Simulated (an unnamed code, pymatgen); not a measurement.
**Indexing a powder pattern**

The list is the powder pattern of one crystalline phase, taken with neutrons of λ = 1.5402 Å. It contains Sn and Ni.

The pattern is calculated, not measured: kinematic powder neutron diffraction, constant wavelength, bound coherent scattering lengths of natural elements, Lorentz factor 1/(sin² θ cos θ), nuclear scattering alone (pymatgen; no thermal factor). In this Laue class inequivalent planes fall at the same angle; a line is named by one strong member, which may differ between radiations. Listed are lines of intensity 0.5 or more between 10° and 55°.

```
2θ (°)      I
16.706    1.0
19.440    3.0
21.733    1.3
32.538   21.5
33.781   26.0
33.857    1.6
36.791  100.0
39.470    1.4
44.301    0.8
47.608   21.6
51.019    0.8
52.049    1.2
```

**Task.** Index the lines, give the cell and say what the absences tell of the space group.

The lines index on hexagonal axes, where 1/d² = 4(h² + hk + k²)/(3a²) + l²/c². Least squares over the listed lines gives 4/(3a²) = 0.044112 and 1/c² = 0.003954 Å⁻².

```
2θ (°)  1/d² obs  hkl  1/d² calc
16.706   0.03558  003    0.03559
19.440   0.04806  101    0.04807
21.733   0.05993  012    0.05993
32.538   0.13234  110    0.13234
33.781   0.14234  006    0.14234
33.857   0.14296  015    0.14296
36.791   0.16792  113    0.16792
39.470   0.19226  202    0.19226
44.301   0.23971  024    0.23971
47.608   0.27468  116    0.27468
51.019   0.31273  211    0.31274
52.049   0.32460  122    0.32460
```

Cell: a = 5.4978 Å, c = 15.9032 Å; volume 416.3 Å³.

All indices obey -h+k+l=3n, so the lattice is rhombohedrally centred (R). The space group sets no further condition on zones or rows. Absences alone leave R3, R-3, R32, R3m and R-3m; intensities must choose among them.

The lines alone don't give the cell's content. In the model, 3 formula units of NiSn5 fill the cell, 23.1 Å³ a site, density 7.81 g/cm³.

The pattern was computed from this structure, NiSn₅, R32 (no. 155):

| site | atom | x | y | z |
| --- | --- | --- | --- | --- |
| 6c | Sn | 0 | 0 | 0.8359 |
| 9d | Sn | 0.3468 | 0.3468 | 0 |
| 3b | Ni | 2/3 | 1/3 | 5/6 |

A made-up structure: cell and coordinates come from a PBEsol relaxation of a made-up starting structure.

What the underlying runs cost (NiSn5), all on 4 threads of Arm Neoverse V1, shared host:

| program | run | level | atoms | k-mesh | cutoff | wall time |
| --- | --- | --- | --- | --- | --- | --- |
| pymatgen | neutron powder pattern | – | – | – | – | 1.6 s |
| unnamed code | cell relaxation | PBEsol, spin-polarised | 6 | 6×6×6 | 420 eV | 78 s |

[Logs are printed without paths, hosts, clocks, repeated set-up lines and the standing remarks that a program may print on its own settings, such as how far it seeks lower states.]

[A formula made up here can match a known compound.]
